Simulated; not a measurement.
# Current against voltage: C4, between Au atomic chains

Wanted: I(V), the voltage drop and T(E, V).

Program: an electronic-structure code. Level of theory: DFT PBE, plane waves, PAW; relaxation of a junction, electrodes held but for their tips, in the first sound run; inputs show where later runs differ. Results are calculated unless marked as measured.

### Step 1. Set-up

The cell holds 36 atoms: 32 Au and 4 C. Its edges and angles: a = 6.000 Å, b = 6.000 Å, c = 99.858 Å, α = 90.0°, β = 90.0°, γ = 90.0°. Electrodes: Au atomic chain; the apex atoms were set 7.858 Å apart. Regions: lower lead, 16 atoms (16 Au); bridge, 4 atoms (4 C); upper lead, 16 atoms (16 Au). Vacuum lies along a, b and c.

### Step 2. Relaxation of the scattering region

The bridge and the electrodes' tips relax, while 28 atoms stay at the lead's spacing, so that the ends still repeat as a lead. The cutoff is set under the files' recommended one to save time.

input.yaml

```yaml
crystal:
  lattice:
    - [6.0, 0.0, 0.0]
    - [0.0, 6.0, 0.0]
    - [0.0, 0.0, 99.858]
  atoms:
    - { symbol: Au, position: [0.5, 0.5, 0.0] }
    - { symbol: Au, position: [0.5, 0.5, 0.026036973] }
    - { symbol: Au, position: [0.5, 0.5, 0.052073945] }
    - { symbol: Au, position: [0.5, 0.5, 0.078110918] }
    - { symbol: Au, position: [0.5, 0.5, 0.10414789] }
    - { symbol: Au, position: [0.5, 0.5, 0.130184863] }
    - { symbol: Au, position: [0.5, 0.5, 0.156221835] }
    - { symbol: Au, position: [0.5, 0.5, 0.182258808] }
    - { symbol: Au, position: [0.5, 0.5, 0.20829578] }
    - { symbol: Au, position: [0.5, 0.5, 0.234332753] }
    - { symbol: Au, position: [0.5, 0.5, 0.260369725] }
    - { symbol: Au, position: [0.5, 0.5, 0.286406698] }
    - { symbol: Au, position: [0.5, 0.5, 0.31244367] }
    - { symbol: Au, position: [0.5, 0.5, 0.338480643] }
    - { symbol: Au, position: [0.5, 0.5, 0.364517615] }
    - { symbol: Au, position: [0.5, 0.5, 0.390554588] }
    - { symbol: C, position: [0.5, 0.5, 0.410723227] }
    - { symbol: C, position: [0.5, 0.5, 0.423241002] }
    - { symbol: C, position: [0.5, 0.5, 0.436559915] }
    - { symbol: C, position: [0.5, 0.5, 0.44907769] }
    - { symbol: Au, position: [0.5, 0.5, 0.46924633] }
    - { symbol: Au, position: [0.5, 0.5, 0.495283302] }
    - { symbol: Au, position: [0.5, 0.5, 0.521320275] }
    - { symbol: Au, position: [0.5, 0.5, 0.547357247] }
    - { symbol: Au, position: [0.5, 0.5, 0.57339422] }
    - { symbol: Au, position: [0.5, 0.5, 0.599431192] }
    - { symbol: Au, position: [0.5, 0.5, 0.625468165] }
    - { symbol: Au, position: [0.5, 0.5, 0.651505137] }
    - { symbol: Au, position: [0.5, 0.5, 0.67754211] }
    - { symbol: Au, position: [0.5, 0.5, 0.703579082] }
    - { symbol: Au, position: [0.5, 0.5, 0.729616055] }
    - { symbol: Au, position: [0.5, 0.5, 0.755653027] }
    - { symbol: Au, position: [0.5, 0.5, 0.78169] }
    - { symbol: Au, position: [0.5, 0.5, 0.807726972] }
    - { symbol: Au, position: [0.5, 0.5, 0.833763945] }
    - { symbol: Au, position: [0.5, 0.5, 0.859800917] }
kpoints:
  mp_grid: { grid: [1, 1, 1] }
scf:
  occupations: { method: fermi_dirac, width: 0.1 }
hamiltonian:
  xc: pbe
relax:
  constraints:
    - { sites: [0, 1, 2, 3, 4, 5, 6, 7, 8, 9, 10, 11, 12, 13, 22, 23, 24, 25, 26, 27, 28, 29, 30, 31, 32, 33, 34, 35] }
  f_tol: 0.07
  max_steps: 30
basis:
  ecutwfc: "340 eV"
```

Command:

```sh
> dft run input.yaml --threads 4 --pin off --max-ram 16384MiB --backend cpu --events-out ev --progress --plain --runs-dir out
```

Numbers of over 12 decimals in the logs are rounded to 6 here.

Log:

```text
Warning: basis.ecutwfc = 340 eV is below the records' recommended 420 eV, and the density's cutoff is lower with it unless basis.ecutrho_ratio is high enough to keep the records' density cutoff: compare with a run at a higher cutoff
Engine: dft, x86_64-unknown-linux-gnu
Pseudopotentials: kind: paw
Pseudopotential: Au, paw, valence charge 19, recommended cutoff 420 eV (normal), Au.paw
Pseudopotential: C, paw, valence charge 4, recommended cutoff 420 eV (normal), C.paw
Functional definition: PBE
  parameter kappa = 0.804
  parameter beta = 0.066725
  exchange = pbe_x(kappa = kappa, mu = beta*pi^2/3)
  correlation = pbe_c(beta = beta)
Crystal: 36 atoms, lattice volume = 3594.888 Å³
Basis set: ecut = 340 eV, 50953 PW (Γ), exchange–correlation on 80×80×1250 points (8 copies of the dense FFT grid, shifted against one another)
Bands: 375, of which v1, the nominal top of the filled ones, is band 312 counted from 1 (311 counted from 0)
Symmetry: 16 space group operations
Space group: P4/mmm (ITA 123), of the structure as read, at distance tolerance 1.5e-4 Å
k-points: 1
Non-local potential: Au, projectors of the file, l = 0: 3, l = 1: 2, l = 2: 2, l = 3: 1
Non-local potential: C, projectors of the file, l = 0: 2, l = 1: 2, l = 2: 1
PAW form: soft (Blöchl's): semilocal exchange-correlation on the pseudo side does not see the compensation charge
PAW one-centre angular grid: Au, 590 points (default); XC on 64 Gauss nodes
PAW one-centre angular grid: C, 110 points (default); XC on 64 Gauss nodes
Initial density: superposition of atomic densities (neutral atoms: chi_scale 0, normalization atom), corrected by the library's trained network
Initial wavefunctions: pseudopotential atomic-orbital guess
Functional: x = pbe(κ = 0.804, μ = 0.219515), c = pbe(β = 0.066725)
SCF iter   1: F=—  HF=-421732.380305 eV  |F-HF|=—  |Δ(HF+E_count)|=         —  Δρ=4.15e-3  dr2=2.23e1  ethr=1.77e-3  ⟨swp⟩=9.0  Hψ=1681  notcnv=0  defer=5
preconditioner: auto → LDOS  [metal: Δε(μ)=0.376 eV  Ē_g=6.662 eV  σ=0.100 eV  W_gap=0.49  n_scr=464 (ndim 8)  ℏωp=11.9 eV  f_vac=0.651  D(μ)=46.31/eV (n_scr^D=232)  β→1.0]
SCF iter   2: F=—  HF=-421732.454836 eV  |F-HF|=—  |Δ(HF+E_count)|=   7.45e-2  Δρ=6.94e-3  dr2=8.80e1  ethr=1.77e-3  ⟨swp⟩=2.0  Hψ=436  notcnv=0  defer=22  recentre
SCF iter   3: F=—  HF=-421732.215017 eV  |F-HF|=—  |Δ(HF+E_count)|=   2.40e-1  Δρ=2.80e-3  dr2=1.15e1  ethr=1.77e-3  ⟨swp⟩=2.0  Hψ=331  notcnv=0  defer=22
SCF iter   4: F=—  HF=-421732.141060 eV  |F-HF|=—  |Δ(HF+E_count)|=   7.40e-2  Δρ=8.14e-4  dr2=4.24e-1  ethr=1.77e-3  ⟨swp⟩=1.0  Hψ=432  notcnv=0  defer=16
SCF iter   5: F=—  HF=-421732.132141 eV  |F-HF|=—  |Δ(HF+E_count)|=   8.92e-3  Δρ=5.07e-4  dr2=4.33e-1  ethr=6.79e-5  ⟨swp⟩=1.0  Hψ=329  notcnv=0  defer=23
SCF iter   6: F=—  HF=-421732.131173 eV  |F-HF|=—  |Δ(HF+E_count)|=   9.68e-4  Δρ=2.01e-4  dr2=4.01e-2  ethr=6.79e-5  ⟨swp⟩=1.0  Hψ=329  notcnv=0  defer=23
SCF iter   7: F=—  HF=-421732.129716 eV  |F-HF|=—  |Δ(HF+E_count)|=   1.46e-3  Δρ=9.36e-5  dr2=7.31e-3  ethr=6.43e-6  ⟨swp⟩=2.0  Hψ=415  notcnv=0  defer=23
SCF iter   8: F=—  HF=-421732.129758 eV  |F-HF|=—  |Δ(HF+E_count)|=   4.20e-5  Δρ=4.52e-5  dr2=1.51e-3  ethr=1.17e-6  ⟨swp⟩=2.0  Hψ=500  notcnv=0  defer=23
SCF iter   9: F=—  HF=-421732.129773 eV  |F-HF|=—  |Δ(HF+E_count)|=   1.43e-5  Δρ=1.90e-5  dr2=1.31e-4  ethr=2.42e-7  ⟨swp⟩=1.0  Hψ=329  notcnv=0  defer=23
SCF iter  10: F=-421732.129768 eV  HF=-421732.129774 eV  |F-HF|=5.92e-6  |Δ(HF+E_count)|=   8.99e-7  Δρ=8.73e-6  dr2=8.84e-6  ethr=1.60e-8  ⟨swp⟩=3.0  Hψ=1065  notcnv=0
smearing: bands 311 to 312 share 2.586 electrons (they would hold 2.000 with every lower band full and every higher one empty; bands counted from 0; each is filled to between 0.6466 and 0.6466 of a full level; at each k-point the levels lie within 6.7e-11 eV, against a smearing width of 0.1000 eV). The entropy term TS of this state is 1.5976 eV
SCF 1 converged in 10 iterations: F = -421732.129768 eV  dr2 = 8.84e-6
  greatest PAW one-centre occupation: 1.001 electrons in one spin orbital (limit 2), on the Au atom at site 20 (counted from 0), in its partial waves of l = 0
relax step   1: F+E_penalty+E_count = -421732.12976763 eV  Δ(F+E_penalty+E_count) = +0.000e0 eV  max|allowed force component| = 2.013e0 eV/Å  Δτ_max = 0.0000 Å  (10 SCF iters, dr2 threshold 1.00e-4 eV, accepted)
Initial density: handed on by an earlier stage of this run
Initial wavefunctions: those handed on with the density
iter 1 solved again at ethr=1.96e-3 eV; its pass at ethr=3.10e-3 eV (dr2=1.22e1 eV) is discarded
SCF iter   1: F=—  HF=-421732.367525 eV  |F-HF|=—  |Δ(HF+E_count)|=         —  Δρ=3.19e-3  dr2=1.12e1  ethr=1.96e-3  ⟨swp⟩=1.0  Hψ=1114  notcnv=0  defer=46
preconditioner: auto → LDOS  [metal: Δε(μ)=0.049 eV  Ē_g=6.548 eV  σ=0.100 eV  W_gap=0.12  n_scr=464 (ndim 8)  ℏωp=11.9 eV  f_vac=0.650  D(μ)=43.89/eV (n_scr^D=198)  β→1.0]
SCF iter   2: F=—  HF=-421732.301028 eV  |F-HF|=—  |Δ(HF+E_count)|=   6.65e-2  Δρ=7.67e-4  dr2=1.21e-1  ethr=1.79e-3  ⟨swp⟩=1.0  Hψ=329  notcnv=0  defer=46
SCF iter   3: F=—  HF=-421732.317044 eV  |F-HF|=—  |Δ(HF+E_count)|=   1.60e-2  Δρ=6.67e-4  dr2=2.69e-2  ethr=1.94e-5  ⟨swp⟩=2.0  Hψ=612  notcnv=0  defer=46
SCF iter   4: F=—  HF=-421732.310337 eV  |F-HF|=—  |Δ(HF+E_count)|=   6.71e-3  Δρ=2.98e-4  dr2=8.03e-3  ethr=4.32e-6  ⟨swp⟩=2.0  Hψ=715  notcnv=0  defer=46
SCF iter   5: F=—  HF=-421732.310957 eV  |F-HF|=—  |Δ(HF+E_count)|=   6.20e-4  Δρ=2.10e-4  dr2=2.79e-3  ethr=1.29e-6  ⟨swp⟩=2.0  Hψ=513  notcnv=0  defer=46
SCF iter   6: F=—  HF=-421732.310981 eV  |F-HF|=—  |Δ(HF+E_count)|=   2.49e-5  Δρ=1.01e-4  dr2=1.46e-3  ethr=4.47e-7  ⟨swp⟩=2.0  Hψ=612  notcnv=0  defer=46
SCF iter   7: F=—  HF=-421732.311075 eV  |F-HF|=—  |Δ(HF+E_count)|=   9.37e-5  Δρ=6.02e-5  dr2=5.67e-4  ethr=2.33e-7  ⟨swp⟩=2.0  Hψ=511  notcnv=0  defer=46
SCF iter   8: F=—  HF=-421732.311042 eV  |F-HF|=—  |Δ(HF+E_count)|=   3.36e-5  Δρ=2.83e-5  dr2=1.33e-4  ethr=9.08e-8  ⟨swp⟩=2.0  Hψ=511  notcnv=0  defer=46
SCF iter   9: F=-421732.311029 eV  HF=-421732.311019 eV  |F-HF|=1.02e-5  |Δ(HF+E_count)|=   2.29e-5  Δρ=1.32e-5  dr2=2.31e-5  ethr=1.60e-8  ⟨swp⟩=2.0  Hψ=1143  notcnv=0
smearing: bands 311 to 312 share 2.601 electrons (they would hold 2.000 with every lower band full and every higher one empty; bands counted from 0; each is filled to between 0.6503 and 0.6503 of a full level; at each k-point the levels lie within 5.8e-11 eV, against a smearing width of 0.1000 eV). The entropy term TS of this state is 1.5949 eV
SCF 2 converged in 9 iterations: F = -421732.311029 eV  dr2 = 2.31e-5
relax step   2: F+E_penalty+E_count = -421732.31102888 eV  Δ(F+E_penalty+E_count) = -1.813e-1 eV  max|allowed force component| = 7.105e-1 eV/Å  Δτ_max = 0.0729 Å  (9 SCF iters, dr2 threshold 1.00e-4 eV, accepted)
SCF iter   1: F=—  HF=-421732.335714 eV  |F-HF|=—  |Δ(HF+E_count)|=         —  Δρ=1.36e-3  dr2=2.91e0  ethr=8.75e-4  ⟨swp⟩=2.0  Hψ=450  notcnv=0  defer=46
preconditioner: auto → LDOS  [insulator: Δε(μ)=0.367 eV  Ē_g=6.695 eV  σ=0.100 eV  W_gap=0.54  n_scr=464 (ndim 8)  ℏωp=11.9 eV  f_vac=0.650  D(μ)=45.64/eV (n_scr^D=232)  ε∞_Penn≈4.1  β→1.0]
SCF iter   2: F=—  HF=-421732.321042 eV  |F-HF|=—  |Δ(HF+E_count)|=   1.47e-2  Δρ=3.16e-4  dr2=1.47e-2  ethr=4.67e-4  ⟨swp⟩=1.0  Hψ=432  notcnv=0  defer=46
SCF iter   3: F=—  HF=-421732.324475 eV  |F-HF|=—  |Δ(HF+E_count)|=   3.43e-3  Δρ=2.30e-4  dr2=5.56e-3  ethr=2.36e-6  ⟨swp⟩=2.0  Hψ=612  notcnv=0  defer=46
SCF iter   4: F=—  HF=-421732.323451 eV  |F-HF|=—  |Δ(HF+E_count)|=   1.02e-3  Δρ=1.23e-4  dr2=1.02e-3  ethr=8.91e-7  ⟨swp⟩=2.0  Hψ=612  notcnv=0  defer=46
SCF iter   5: F=—  HF=-421732.323789 eV  |F-HF|=—  |Δ(HF+E_count)|=   3.38e-4  Δρ=6.63e-5  dr2=3.33e-4  ethr=1.64e-7  ⟨swp⟩=2.0  Hψ=513  notcnv=0  defer=46
SCF iter   6: F=—  HF=-421732.323811 eV  |F-HF|=—  |Δ(HF+E_count)|=   2.26e-5  Δρ=3.86e-5  dr2=2.76e-4  ethr=5.33e-8  ⟨swp⟩=2.0  Hψ=515  notcnv=0  defer=46
SCF iter   7: F=—  HF=-421732.323813 eV  |F-HF|=—  |Δ(HF+E_count)|=   1.46e-6  Δρ=2.22e-5  dr2=7.70e-5  ethr=4.42e-8  ⟨swp⟩=2.0  Hψ=345  notcnv=0  defer=46
SCF iter   8: F=-421732.323790 eV  HF=-421732.323804 eV  |F-HF|=1.39e-5  |Δ(HF+E_count)|=   9.12e-6  Δρ=1.14e-5  dr2=2.11e-5  ethr=5.06e-9  ⟨swp⟩=4.0  Hψ=1161  notcnv=0
smearing: bands 311 to 312 share 2.617 electrons (they would hold 2.000 with every lower band full and every higher one empty; bands counted from 0; each is filled to between 0.6543 and 0.6543 of a full level; at each k-point the levels lie within 2.4e-11 eV, against a smearing width of 0.1000 eV). The entropy term TS of this state is 1.5939 eV
SCF 3 converged in 8 iterations: F = -421732.323790 eV  dr2 = 2.11e-5
relax step   3: F+E_penalty+E_count = -421732.32378964 eV  Δ(F+E_penalty+E_count) = -1.276e-2 eV  max|allowed force component| = 7.801e-2 eV/Å  Δτ_max = 0.0224 Å  (8 SCF iters, dr2 threshold 3.15e-5 eV, accepted)
SCF iter   1: F=—  HF=-421732.325628 eV  |F-HF|=—  |Δ(HF+E_count)|=         —  Δρ=8.56e-5  dr2=4.43e-3  ethr=8.78e-5  ⟨swp⟩=1.0  Hψ=440  notcnv=0  defer=46
preconditioner: auto → LDOS  [insulator: Δε(μ)=0.368 eV  Ē_g=6.695 eV  σ=0.100 eV  W_gap=0.53  n_scr=464 (ndim 8)  ℏωp=11.9 eV  f_vac=0.650  D(μ)=46.80/eV (n_scr^D=240)  ε∞_Penn≈4.1  β→1.0]
SCF iter   2: F=—  HF=-421732.325651 eV  |F-HF|=—  |Δ(HF+E_count)|=   2.37e-5  Δρ=3.61e-5  dr2=6.35e-5  ethr=7.10e-7  ⟨swp⟩=2.0  Hψ=434  notcnv=0  defer=46
SCF iter   3: F=—  HF=-421732.324106 eV  |F-HF|=—  |Δ(HF+E_count)|=   1.55e-3  Δρ=2.82e-5  dr2=8.13e-5  ethr=1.02e-8  ⟨swp⟩=3.0  Hψ=930  notcnv=0  defer=46
SCF iter   4: F=—  HF=-421732.324097 eV  |F-HF|=—  |Δ(HF+E_count)|=   9.62e-6  Δρ=1.76e-5  dr2=1.92e-5  ethr=1.02e-8  ⟨swp⟩=2.0  Hψ=612  notcnv=0  defer=46
SCF iter   5: F=—  HF=-421732.324097 eV  |F-HF|=—  |Δ(HF+E_count)|=   5.63e-7  Δρ=9.68e-6  dr2=9.21e-6  ethr=3.08e-9  ⟨swp⟩=2.0  Hψ=515  notcnv=0  defer=46
SCF iter   6: F=—  HF=-421732.324098 eV  |F-HF|=—  |Δ(HF+E_count)|=   4.90e-7  Δρ=4.13e-6  dr2=3.95e-6  ethr=1.48e-9  ⟨swp⟩=2.0  Hψ=612  notcnv=0  defer=46
SCF iter   7: F=—  HF=-421732.324098 eV  |F-HF|=—  |Δ(HF+E_count)|=   1.47e-7  Δρ=1.79e-6  dr2=4.77e-7  ethr=6.33e-10  ⟨swp⟩=2.0  Hψ=511  notcnv=0  defer=46
SCF iter   8: F=—  HF=-421732.324098 eV  |F-HF|=—  |Δ(HF+E_count)|=   2.26e-8  Δρ=9.73e-7  dr2=1.36e-7  ethr=7.64e-11  ⟨swp⟩=2.0  Hψ=513  notcnv=0  defer=46
SCF iter   9: F=-421732.324098 eV  HF=-421732.324098 eV  |F-HF|=8.73e-9  |Δ(HF+E_count)|=   4.31e-9  Δρ=5.72e-7  dr2=3.57e-8  ethr=1.60e-11  ⟨swp⟩=4.0  Hψ=1129  notcnv=0
smearing: bands 311 to 312 share 2.613 electrons (they would hold 2.000 with every lower band full and every higher one empty; bands counted from 0; each is filled to between 0.6532 and 0.6532 of a full level; at each k-point the levels lie within 4.6e-12 eV, against a smearing width of 0.1000 eV). The entropy term TS of this state is 1.5940 eV
SCF 4 converged in 9 iterations: F = -421732.324098 eV  dr2 = 3.57e-8
relax step   4: F+E_penalty+E_count = -421732.32409753 eV  Δ(F+E_penalty+E_count) = -3.079e-4 eV  max|allowed force component| = 2.262e-2 eV/Å  Δτ_max = 0.0031 Å  (9 SCF iters, accepted)
SCF converged after 9 iterations
Free energy (F): -421732.324098 eV
Harris-Foulkes:  -421732.324098 eV  (|F-HF|=8.73e-9)
Internal energy: -421730.730058 eV  (E = F + TS)
E sigma→0 (E₀):  -421731.527078 eV
Entropy (-TS):   -1.594040 eV (-44.279 meV/atom)
Fermi energy:    -2.456537 eV
--- Per-component energies (eV) ---
  E_band       = -19233.702344
  E_kinetic    = 19716.226109
  E_local      = -325054.275767  (includes V_loc(G=0)·N_el)
  E_nonlocal   = 2501.388311
  E_hartree    = 152098.935851
  E_xc         = -7411.300966
  E_vxc        = -8930.111887  (∫ρ·V_xc dr)
  E_paw        = -311043.584481  (= ΣΔE_a)
  E_vpaw       = -11664.918852  (= ΣTr[D̂ρ^β])
  E_aug_tail   = 0.118777  (compensation charges beyond the density's cutoff)
  E_ewald      = 47461.762106
  E_smearing   = -1.594040  (= −TS)
  E_closure    = -0.000000  (closes the sum)
  Σ components = -421732.324098   (vs F -421732.324098, Δ=0.00e0)
--- Forces (eV/Å), atoms counted from 1 ---
  atom   1  Au     0.00000000     0.00000000     0.46327683
  atom   2  Au     0.00000000    -0.00000000    -0.41357977
  atom   3  Au    -0.00000000    -0.00000000     0.10635820
  atom   4  Au    -0.00000000     0.00000000    -0.01214677
  atom   5  Au    -0.00000000    -0.00000000    -0.01979373
  atom   6  Au     0.00000000     0.00000000     0.02991471
  atom   7  Au    -0.00000000     0.00000000    -0.03439304
  atom   8  Au    -0.00000000    -0.00000000     0.02578296
  atom   9  Au     0.00000000     0.00000000    -0.00763037
  atom  10  Au    -0.00000000    -0.00000000    -0.01299494
  atom  11  Au     0.00000000     0.00000000     0.04182894
  atom  12  Au    -0.00000000    -0.00000000    -0.08998871
  atom  13  Au     0.00000000    -0.00000000     0.13221006
  atom  14  Au     0.00000000     0.00000000     0.09228305
  atom  15  Au     0.00000000     0.00000000     0.00199545
  atom  16  Au    -0.00000000    -0.00000000    -0.00170863
  atom  17  C      0.00000000    -0.00000000    -0.01021067
  atom  18  C     -0.00000000     0.00000000     0.02261886
  atom  19  C     -0.00000000     0.00000000    -0.02261886
  atom  20  C      0.00000000     0.00000000     0.01021067
  atom  21  Au    -0.00000000     0.00000000     0.00170863
  atom  22  Au     0.00000000     0.00000000    -0.00199545
  atom  23  Au     0.00000000     0.00000000    -0.09228305
  atom  24  Au     0.00000000    -0.00000000    -0.13221006
  atom  25  Au    -0.00000000     0.00000000     0.08998871
  atom  26  Au     0.00000000     0.00000000    -0.04182894
  atom  27  Au    -0.00000000    -0.00000000     0.01299494
  atom  28  Au     0.00000000     0.00000000     0.00763037
  atom  29  Au    -0.00000000    -0.00000000    -0.02578296
  atom  30  Au    -0.00000000     0.00000000     0.03439304
  atom  31  Au     0.00000000     0.00000000    -0.02991471
  atom  32  Au    -0.00000000    -0.00000000     0.01979373
  atom  33  Au    -0.00000000     0.00000000     0.01214677
  atom  34  Au    -0.00000000     0.00000000    -0.10635820
  atom  35  Au     0.00000000     0.00000000     0.41357977
  atom  36  Au     0.00000000    -0.00000000    -0.46327683
  max |Σ_I F_I| component: 5.55e-17 eV/Å
--- Relaxed structure (4 steps of the walk, 4 accepted, 0 SCFs on fresh bases) ---
  F+E_penalty+E_count = -421732.32409753 eV   max|allowed force component| = 2.262e-2 eV/Å
  atoms:
    - { symbol: Au, position: [0.5, 0.5, 2.2222219459061246e-10] }
    - { symbol: Au, position: [0.5, 0.5, 0.026037] }
    - { symbol: Au, position: [0.5, 0.5, 0.052074] }
    - { symbol: Au, position: [0.5, 0.5, 0.078111] }
    - { symbol: Au, position: [0.5, 0.5, 0.104148] }
    - { symbol: Au, position: [0.5, 0.5, 0.130185] }
    - { symbol: Au, position: [0.5, 0.5, 0.156222] }
    - { symbol: Au, position: [0.5, 0.5, 0.182259] }
    - { symbol: Au, position: [0.5, 0.5, 0.208296] }
    - { symbol: Au, position: [0.5, 0.5, 0.234333] }
    - { symbol: Au, position: [0.5, 0.5, 0.260370] }
    - { symbol: Au, position: [0.5, 0.5, 0.286407] }
    - { symbol: Au, position: [0.5, 0.5, 0.312444] }
    - { symbol: Au, position: [0.5, 0.5, 0.338481] }
    - { symbol: Au, position: [0.5, 0.5, 0.365239] }
    - { symbol: Au, position: [0.5, 0.5, 0.391477] }
    - { symbol: C, position: [0.5, 0.5, 0.410621] }
    - { symbol: C, position: [0.5, 0.5, 0.423239] }
    - { symbol: C, position: [0.5, 0.5, 0.436562] }
    - { symbol: C, position: [0.5, 0.5, 0.449180] }
    - { symbol: Au, position: [0.5, 0.5, 0.468323] }
    - { symbol: Au, position: [0.5, 0.5, 0.494562] }
    - { symbol: Au, position: [0.5, 0.5, 0.521320] }
    - { symbol: Au, position: [0.5, 0.5, 0.547357] }
    - { symbol: Au, position: [0.5, 0.5, 0.573394] }
    - { symbol: Au, position: [0.5, 0.5, 0.599431] }
    - { symbol: Au, position: [0.5, 0.5, 0.625468] }
    - { symbol: Au, position: [0.5, 0.5, 0.651505] }
    - { symbol: Au, position: [0.5, 0.5, 0.677542] }
    - { symbol: Au, position: [0.5, 0.5, 0.703579] }
    - { symbol: Au, position: [0.5, 0.5, 0.729616] }
    - { symbol: Au, position: [0.5, 0.5, 0.755653] }
    - { symbol: Au, position: [0.5, 0.5, 0.781690] }
    - { symbol: Au, position: [0.5, 0.5, 0.807727] }
    - { symbol: Au, position: [0.5, 0.5, 0.833764] }
    - { symbol: Au, position: [0.5, 0.5, 0.859801] }
```

Elapsed: 39 s, on 4 threads of Intel Xeon Platinum 8488C (Sapphire Rapids), shared host; peak memory 3 GiB; 2.4 min of CPU time.

The steps of the relaxation:

```
step  energy less that of the first step (eV)  largest force component (eV/Å)
   1                                   0.0000                          2.0128
   2                                  -0.1813                          0.7105
   3                                  -0.1940                          0.0780
   4                                  -0.1943                          0.0226
```

Forces are held to the 16 operations that the run works with; a distortion that breaks them can't arise in this run.

The atoms that moved most (Å):

```
atom     dx     dy      dz  length
Au21  0.000  0.000  -0.092   0.092
Au16  0.000  0.000   0.092   0.092
Au15  0.000  0.000   0.072   0.072
Au22  0.000  0.000  -0.072   0.072
 C20  0.000  0.000   0.010   0.010
 C17  0.000  0.000  -0.010   0.010
```

Numbers from this step:

- energy at zero smearing: -421731.5271 eV

The largest force component on a free atom ends at 0.023 eV/Å, under the limit of 0.07. The apex atoms end 7.67 Å apart, and their nearest bridge atoms lie at 1.91 Å (Au–C) and 1.91 Å (Au–C).

(Part 1 of 3 ends here.)

[Logs are printed without paths, hosts, clocks, repeated set-up lines and the standing remarks that a program may print on its own settings, such as how far it seeks lower states.]

[Hosts, paths, dates, database ids (printed as entryN), source tags and the programs' standing remarks are cut or masked in the printed files.]
